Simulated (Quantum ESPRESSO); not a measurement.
# ordered Ga(1-x)Al(x)N in the cubic cell, stepped through the share x of Al, part 4 of 7

Aim: how the results for ordered Ga(1-x)Al(x)N in the cubic cell change with the share x of Al.

Quantum ESPRESSO 7.5; plane-wave DFT, LDA, GBRV ultrasoft pseudopotentials.

So far. Step 2 (Variable-cell relaxation, 0):  The last row is no step: it is a fresh SCF in the final cell with a new plane-wave basis, +1 meV from the row before.

### 5. Relaxing cell and ions, 0.25

System of this step: Ga(1-x)Al(x)N, x = 1/4, cubic cell. The structure is cubic, space group P-43m (No. 215). The conventional cell has a = 4.431 Å, b = 4.431 Å, c = 4.431 Å, α = 90.00°, β = 90.00°, γ = 90.00°. Nearest to Al lie 4 N at 1.92 Å. Nearest to Ga lie 4 N at 1.92 Å. N has 1 Al at 1.92 Å and 3 Ga at 1.92 Å nearest. Farther neighbours and most contacts between anions are not listed.

Input file m1.relax.in:

```
&control
  prefix = 'm1.relax'
  outdir = './out'
  pseudo_dir = './pseudo'
  nstep = 60
  forc_conv_thr = 0.0004
  calculation = 'vc-relax'
/
&system
  ibrav = 0
  nat = 8
  ntyp = 3
  ecutwfc = 50
  ecutrho = 250
  occupations = 'fixed'
/
&electrons
  conv_thr = 1e-10
  mixing_beta = 0.6
  electron_maxstep = 120
/
&ions
/
&cell
  cell_dofree = 'xyz'
  press_conv_thr = 0.3
/
ATOMIC_SPECIES
  Al  26.9815  al_lda_v1.uspp.F.UPF
  Ga  69.7230  ga_lda_v1.4.uspp.F.UPF
  N   14.0070  n_lda_v1.2.uspp.F.UPF
CELL_PARAMETERS angstrom
  4.43127500000000 0.00000000000000 0.00000000000000
  0.00000000000000 4.43127500000000 0.00000000000000
  0.00000000000000 0.00000000000000 4.43127500000000
ATOMIC_POSITIONS crystal
  Al  0.000000000000 0.000000000000 0.000000000000
  Ga  0.500000000000 0.500000000000 0.000000000000
  Ga  0.500000000000 0.000000000000 0.500000000000
  Ga  0.000000000000 0.500000000000 0.500000000000
  N   0.250000000000 0.250000000000 0.250000000000
  N   0.750000000000 0.750000000000 0.250000000000
  N   0.750000000000 0.250000000000 0.750000000000
  N   0.250000000000 0.750000000000 0.750000000000
K_POINTS automatic
  4 4 4 0 0 0
```

Launch:

```
> OMP_NUM_THREADS=1 mpirun -n 4 pw.x -nk 4 -in m1.relax.in > m1.relax.out
```

The program printed:

```text
[banner, memory and clock lines left out]
Program PWSCF v.7.5 starts
[...]
Message from routine setup:
[...]
number of electrons       =        80.00
     number of Kohn-Sham states=           40
     kinetic-energy cutoff     =      50.0000  Ry
     charge density cutoff     =     250.0000  Ry
[...]
number of k points=    10
[...]
Dense  grid:    39127 G-vectors     FFT dimensions: (  45,  45,  45)
[...]
Starting wfcs are   56 randomized atomic wfcs
[...]
estimated scf accuracy    <      12.97238748 Ry
[...]
estimated scf accuracy    <       7.10828873 Ry
[...]
estimated scf accuracy    <       0.27875009 Ry
[...]
estimated scf accuracy    <       0.02418101 Ry
[...]
estimated scf accuracy    <       0.00216248 Ry
[...]
estimated scf accuracy    <       0.00092565 Ry
[...]
estimated scf accuracy    <       0.00008969 Ry
[...]
estimated scf accuracy    <       0.00000210 Ry
[...]
estimated scf accuracy    <       0.00000131 Ry
[...]
estimated scf accuracy    <          4.9E-09 Ry
[...]
estimated scf accuracy    <       0.00000001 Ry
[...]
estimated scf accuracy    <          3.7E-09 Ry
[...]
highest occupied level (ev):    10.0403
!    total energy              =   -1332.66286519 Ry
     estimated scf accuracy    <          5.7E-11 Ry
[...]
one-electron contribution =   -1097.26087524 Ry
     hartree contribution      =     590.83405743 Ry
     xc contribution           =    -169.55956717 Ry
     ewald contribution        =    -656.67648021 Ry
     convergence has been achieved in  13 iterations
[...]
Total force =     0.071550     Total SCF correction =     0.000001
[...]
estimated scf accuracy    <       0.00138967 Ry
[...]
estimated scf accuracy    <       0.00016638 Ry
[...]
estimated scf accuracy    <       0.00000370 Ry
[...]
estimated scf accuracy    <       0.00000040 Ry
[...]
estimated scf accuracy    <       0.00000006 Ry
[...]
estimated scf accuracy    <          5.9E-09 Ry
[...]
estimated scf accuracy    <          1.8E-09 Ry
[...]
highest occupied level (ev):     9.9834
!    total energy              =   -1332.66672902 Ry
     estimated scf accuracy    <          8.4E-11 Ry
[...]
one-electron contribution =   -1095.05020755 Ry
     hartree contribution      =     589.59892056 Ry
     xc contribution           =    -169.54508779 Ry
     ewald contribution        =    -657.67035424 Ry
     convergence has been achieved in   8 iterations
[...]
Total force =     0.035993     Total SCF correction =     0.000026
[...]
estimated scf accuracy    <       0.00163040 Ry
[...]
estimated scf accuracy    <       0.00019470 Ry
[...]
estimated scf accuracy    <       0.00000477 Ry
[...]
estimated scf accuracy    <       0.00000045 Ry
[...]
estimated scf accuracy    <       0.00000007 Ry
[...]
estimated scf accuracy    <       0.00000001 Ry
[...]
estimated scf accuracy    <          2.4E-09 Ry
[...]
estimated scf accuracy    <          2.2E-10 Ry
[...]
highest occupied level (ev):     9.9808
!    total energy              =   -1332.66799182 Ry
     estimated scf accuracy    <          5.1E-12 Ry
[...]
one-electron contribution =   -1091.45080920 Ry
     hartree contribution      =     587.83498525 Ry
     xc contribution           =    -169.55333346 Ry
     ewald contribution        =    -659.49883441 Ry
     convergence has been achieved in   9 iterations
[...]
Total force =     0.002185     Total SCF correction =     0.000001
[...]
estimated scf accuracy    <       0.00000728 Ry
[...]
estimated scf accuracy    <       0.00000096 Ry
[...]
estimated scf accuracy    <       0.00000003 Ry
[...]
estimated scf accuracy    <          1.6E-09 Ry
[...]
estimated scf accuracy    <          1.7E-10 Ry
[...]
estimated scf accuracy    <          1.5E-11 Ry
[...]
estimated scf accuracy    <          1.6E-12 Ry
[...]
highest occupied level (ev):     9.9710
!    total energy              =   -1332.66799851 Ry
     estimated scf accuracy    <          2.5E-13 Ry
[...]
one-electron contribution =   -1091.89449403 Ry
     hartree contribution      =     588.02500297 Ry
     xc contribution           =    -169.54888718 Ry
     ewald contribution        =    -659.24962027 Ry
     convergence has been achieved in   8 iterations
[...]
Total force =     0.000078     Total SCF correction =     0.000001
[...]
number of electrons       =        80.00
     number of Kohn-Sham states=           40
     kinetic-energy cutoff     =      50.0000  Ry
     charge density cutoff     =     250.0000  Ry
[...]
number of k points=    10
[...]
Dense  grid:    39127 G-vectors     FFT dimensions: (  45,  45,  45)
[...]
Starting wfcs are   56 randomized atomic wfcs
[...]
estimated scf accuracy    <      15.10497040 Ry
[...]
estimated scf accuracy    <       9.44166805 Ry
[...]
estimated scf accuracy    <       0.46917175 Ry
[...]
estimated scf accuracy    <       0.07388247 Ry
[...]
estimated scf accuracy    <       0.00376460 Ry
[...]
estimated scf accuracy    <       0.00215482 Ry
[...]
estimated scf accuracy    <       0.00020155 Ry
[...]
estimated scf accuracy    <       0.00000237 Ry
[...]
estimated scf accuracy    <       0.00000192 Ry
[...]
estimated scf accuracy    <       0.00000013 Ry
[...]
estimated scf accuracy    <          9.5E-09 Ry
[...]
estimated scf accuracy    <          6.0E-09 Ry
[...]
estimated scf accuracy    <          2.8E-10 Ry
[...]
estimated scf accuracy    <          4.0E-10 Ry
[...]
estimated scf accuracy    <          1.1E-11 Ry
[...]
highest occupied level (ev):     9.9710
!    total energy              =   -1332.66804180 Ry
     estimated scf accuracy    <          9.5E-13 Ry
[...]
one-electron contribution =   -1091.89453742 Ry
     hartree contribution      =     588.02500465 Ry
     xc contribution           =    -169.54888876 Ry
     ewald contribution        =    -659.24962027 Ry
     convergence has been achieved in  16 iterations
[...]
Total force =     0.000077     Total SCF correction =     0.000001
[...]
```

Run time: 89 s. Hardware: 4 MPI ranks of Arm Neoverse N1, shared host; peak memory 0.44 GiB; 5.9 min of CPU time.

The steps of the relaxation:

| step | energy less that of the first step (eV) | largest force (eV/Å) | volume (Å³) |
| --- | --- | --- | --- |
| 1 | 0.0000 | 0.9198 | 87.01 |
| 2 | -0.0526 | 0.4627 | 87.15 |
| 3 | -0.0698 | 0.0281 | 86.96 |
| 4 | -0.0698 | 0.0010 | 87.03 |
| 5 | -0.0704 | 0.0010 | 87.03 |

| conventional cell, symmetrised | before | after | change |
| --- | --- | --- | --- |
| a (Å) | 4.431 | 4.432 | +0.0 % |
| b (Å) | 4.431 | 4.432 | +0.0 % |
| c (Å) | 4.431 | 4.432 | +0.0 % |
| volume (Å³/atom) | 10.88 | 10.88 | +0.0 % |

The atoms that moved most (Å, as changes of fractional coordinates times the final cell):

| atom | dx | dy | dz | length |
| --- | --- | --- | --- | --- |
| N7 | 0.021 | -0.021 | 0.021 | 0.037 |
| N8 | -0.021 | 0.021 | 0.021 | 0.037 |
| N6 | 0.021 | 0.021 | -0.021 | 0.037 |
| N5 | -0.021 | -0.021 | -0.021 | 0.037 |

The relaxed structure:

```cif
data_structure
_symmetry_space_group_name_H-M 'P 1'
_symmetry_Int_Tables_number 1
_cell_length_a 4.4315
_cell_length_b 4.4315
_cell_length_c 4.4315
_cell_angle_alpha 90.000
_cell_angle_beta 90.000
_cell_angle_gamma 90.000
_cell_volume 87.03
loop_
_atom_site_label
_atom_site_type_symbol
_atom_site_fract_x
_atom_site_fract_y
_atom_site_fract_z
_atom_site_occupancy
Al1 Al 0.00000 0.00000 0.00000 1
Ga2 Ga 0.50000 0.50000 0.00000 1
Ga3 Ga 0.50000 0.00000 0.50000 1
Ga4 Ga 0.00000 0.50000 0.50000 1
N5 N 0.24515 0.24515 0.24515 1
N6 N 0.75485 0.75485 0.24515 1
N7 N 0.75485 0.24515 0.75485 1
N8 N 0.24515 0.75485 0.75485 1
```

 The last row is no step: it is a fresh SCF in the final cell with a new plane-wave basis, -1 meV from the row before.

Numbers from this step:

```
free energy                    : -18131.8724 eV
valence top, on the run's zero : 9.971 eV
```

### 6. Self-consistent run, 0.25

Input file m1.scf.in:

```
&control
  prefix = 'm1.scf'
  outdir = './out'
  pseudo_dir = './pseudo'
  calculation = 'scf'
  tprnfor = .true.
/
&system
  ibrav = 0
  nat = 8
  ntyp = 3
  ecutwfc = 40
  ecutrho = 200
  occupations = 'fixed'
  nbnd = 44
/
&electrons
  conv_thr = 1e-09
  mixing_beta = 0.6
  electron_maxstep = 120
/
ATOMIC_SPECIES
  Al  26.9815  al_lda_v1.uspp.F.UPF
  Ga  69.7230  ga_lda_v1.4.uspp.F.UPF
  N   14.0070  n_lda_v1.2.uspp.F.UPF
CELL_PARAMETERS angstrom
  4.43150415700000 0.00000000000000 0.00000000000000
  0.00000000000000 4.43150415700000 0.00000000000000
  0.00000000000000 0.00000000000000 4.43150415700000
ATOMIC_POSITIONS crystal
  Al  0.000000000000 0.000000000000 0.000000000000
  Ga  0.500000000000 0.500000000000 0.000000000000
  Ga  0.500000000000 0.000000000000 0.500000000000
  Ga  0.000000000000 0.500000000000 0.500000000000
  N   0.245149989000 0.245149989000 0.245149989000
  N   0.754850011000 0.754850011000 0.245149989000
  N   0.754850011000 0.245149989000 0.754850011000
  N   0.245149989000 0.754850011000 0.754850011000
K_POINTS automatic
  6 6 6 0 0 0
```

Launch:

```
> OMP_NUM_THREADS=1 mpirun -n 4 pw.x -nk 4 -in m1.scf.in > m1.scf.out
```

The program printed:

```text
[banner, memory and clock lines left out]
Program PWSCF v.7.5 starts
[...]
Message from routine setup:
[...]
number of electrons       =        80.00
     number of Kohn-Sham states=           44
     kinetic-energy cutoff     =      40.0000  Ry
     charge density cutoff     =     200.0000  Ry
[...]
number of k points=    20
[...]
Dense  grid:    28113 G-vectors     FFT dimensions: (  40,  40,  40)
[...]
Starting wfcs are   56 randomized atomic wfcs
[...]
estimated scf accuracy    <      13.39267536 Ry
[...]
estimated scf accuracy    <       7.78248606 Ry
[...]
estimated scf accuracy    <       0.30466334 Ry
[...]
estimated scf accuracy    <       0.04882759 Ry
[...]
estimated scf accuracy    <       0.00333281 Ry
[...]
estimated scf accuracy    <       0.00088891 Ry
[...]
estimated scf accuracy    <       0.00012503 Ry
[...]
estimated scf accuracy    <       0.00000356 Ry
[...]
estimated scf accuracy    <       0.00000014 Ry
[...]
estimated scf accuracy    <          1.7E-09 Ry
[...]
highest occupied, lowest unoccupied level (ev):     9.9715   12.5028
!    total energy              =   -1332.65940492 Ry
     estimated scf accuracy    <          5.8E-10 Ry
[...]
one-electron contribution =   -1091.90037097 Ry
     hartree contribution      =     588.04253755 Ry
     xc contribution           =    -169.55195121 Ry
     ewald contribution        =    -659.24962028 Ry
     convergence has been achieved in  11 iterations
[...]
Total force =     0.000064     Total SCF correction =     0.000016
[...]
```

Run time: 23 s. Hardware: 4 MPI ranks; peak memory 0.36 GiB; 94 s of CPU time.

Read from the output:

* free energy: -18131.7549 eV
* conduction bottom, on the run's zero: 12.50 eV
* gap by band count: 2.531 eV

### 7. Complex bands with pwcond.x, 0.25

Input file m1.cbs.in:

```
&inputcond
  outdir = './out'
  prefixl = 'm1.scf'
  band_file = 'm1.cbs'
  ikind = 0
  ewind = 4.0
  epsproj = 1e-05
  nz1 = 7
  energy0 = 5.6
  denergy = -0.2
/
3
  0.00000000 0.00000000 1.00000000
  0.50000000 0.00000000 1.00000000
  0.50000000 0.50000000 1.00000000
34
```

Launch:

```
> OMP_NUM_THREADS=1 mpirun -n 4 pwcond.x -in m1.cbs.in > m1.cbs.out
```

The program printed:

```text
[banner, memory and clock lines left out]
Program PWCOND v.7.5 starts

          URL

     ./out/m1.scf.save/

     IMPORTANT: XC functional enforced from input :
     Exchange-correlation= PZ
                           (   1   1   0   0   0   0   0)
     Any further DFT definition will be discarded
     Please, verify this is what you really want

     Check: negative core charge=   -0.000001
     Reading collected, re-writing distributed wavefunctions

===== INPUT FILE containing the left lead =====

     GEOMETRY:

     lattice parameter (alat)  =       8.3743  a.u.
[...]
---  ie =         34  ik =          3
 Nchannels of the left tip =            2
 Right moving states:
   k1(2pi/a)   k2(2pi/a)   E-Ef (eV)
   0.1263905  -0.0000000  -1.0000000
   0.3940981   0.0000000  -1.0000000
 Left moving states:
   k1(2pi/a)   k2(2pi/a)   E-Ef (eV)
  -0.1263911   0.0000000  -1.0000000
  -0.3940982   0.0000000  -1.0000000

Note: The following floating-point exceptions are signalling: IEEE_UNDERFLOW_FLAG
Note: The following floating-point exceptions are signalling: IEEE_UNDERFLOW_FLAG
Note: The following floating-point exceptions are signalling: IEEE_UNDERFLOW_FLAG
Note: The following floating-point exceptions are signalling: IEEE_UNDERFLOW_FLAG
```

Run time: 7.4 min. Hardware: 4 MPI ranks; peak memory 0.36 GiB.

K across = (0, 0) in the cell's reciprocal vectors; values within 0.0025 1/Å of each other count once, columns are sorted by size at each energy, a dash where no further value was kept. Table of Im kz of the slowest decaying states by energy, zero at the highest filled level of the SCF mesh:

| energy (eV) | decay 1 (Å⁻¹) | decay 2 (Å⁻¹) | decay 3 (Å⁻¹) |
| --- | --- | --- | --- |
| -1.00 | 0.366 | 0.413 | 0.482 |
| -0.60 | 0.377 | 0.443 | 0.516 |
| -0.40 | 0.379 | 0.454 | 0.529 |
| 0.00 | 0.017 | 0.021 | 0.026 |
| 0.20 | 0.107 | 0.243 | 0.357 |
| 0.60 | 0.166 | 0.371 | 0.489 |
| 0.80 | 0.181 | 0.392 | 0.493 |
| 1.20 | 0.194 | 0.403 | 0.441 |
| 1.60 | 0.187 | 0.355 | 0.497 |
| 1.80 | 0.175 | 0.337 | 0.496 |
| 2.20 | 0.131 | 0.297 | 0.44 |
| 2.40 | 0.086 | 0.274 | 0.401 |
| 2.80 | 0.216 | 0.309 | 0.478 |
| 3.00 | 0.176 | 0.25 | 0.472 |
| 3.40 | 0.457 | 0.551 | 0.677 |
| 3.80 | 0.438 | 0.535 | 0.693 |
| 4.00 | 0.427 | 0.525 | 0.7 |
| 4.40 | 0.402 | 0.502 | 0.711 |
| 4.60 | 0.387 | 0.488 | 0.715 |
| 5.00 | 0.049 | 0.353 | 0.454 |
| 5.20 | 0.121 | 0.333 | 0.434 |
| 5.60 | 0.198 | 0.284 | 0.381 |

(Part 4 of 7 ends here.)

[Logs are printed without paths, hosts, clocks, repeated set-up lines and the standing remarks that a program may print on its own settings, such as how far it seeks lower states.]

[Hosts, paths, dates, database ids (printed as entryN), source tags and the programs' standing remarks are cut or masked in the printed files.]

[Maps of the electrostatic potential energy from the unnamed code leave out the sawtooth potential of an applied field or a dipole correction, so their vacuum need not be flat; planar profiles and work functions include it.]
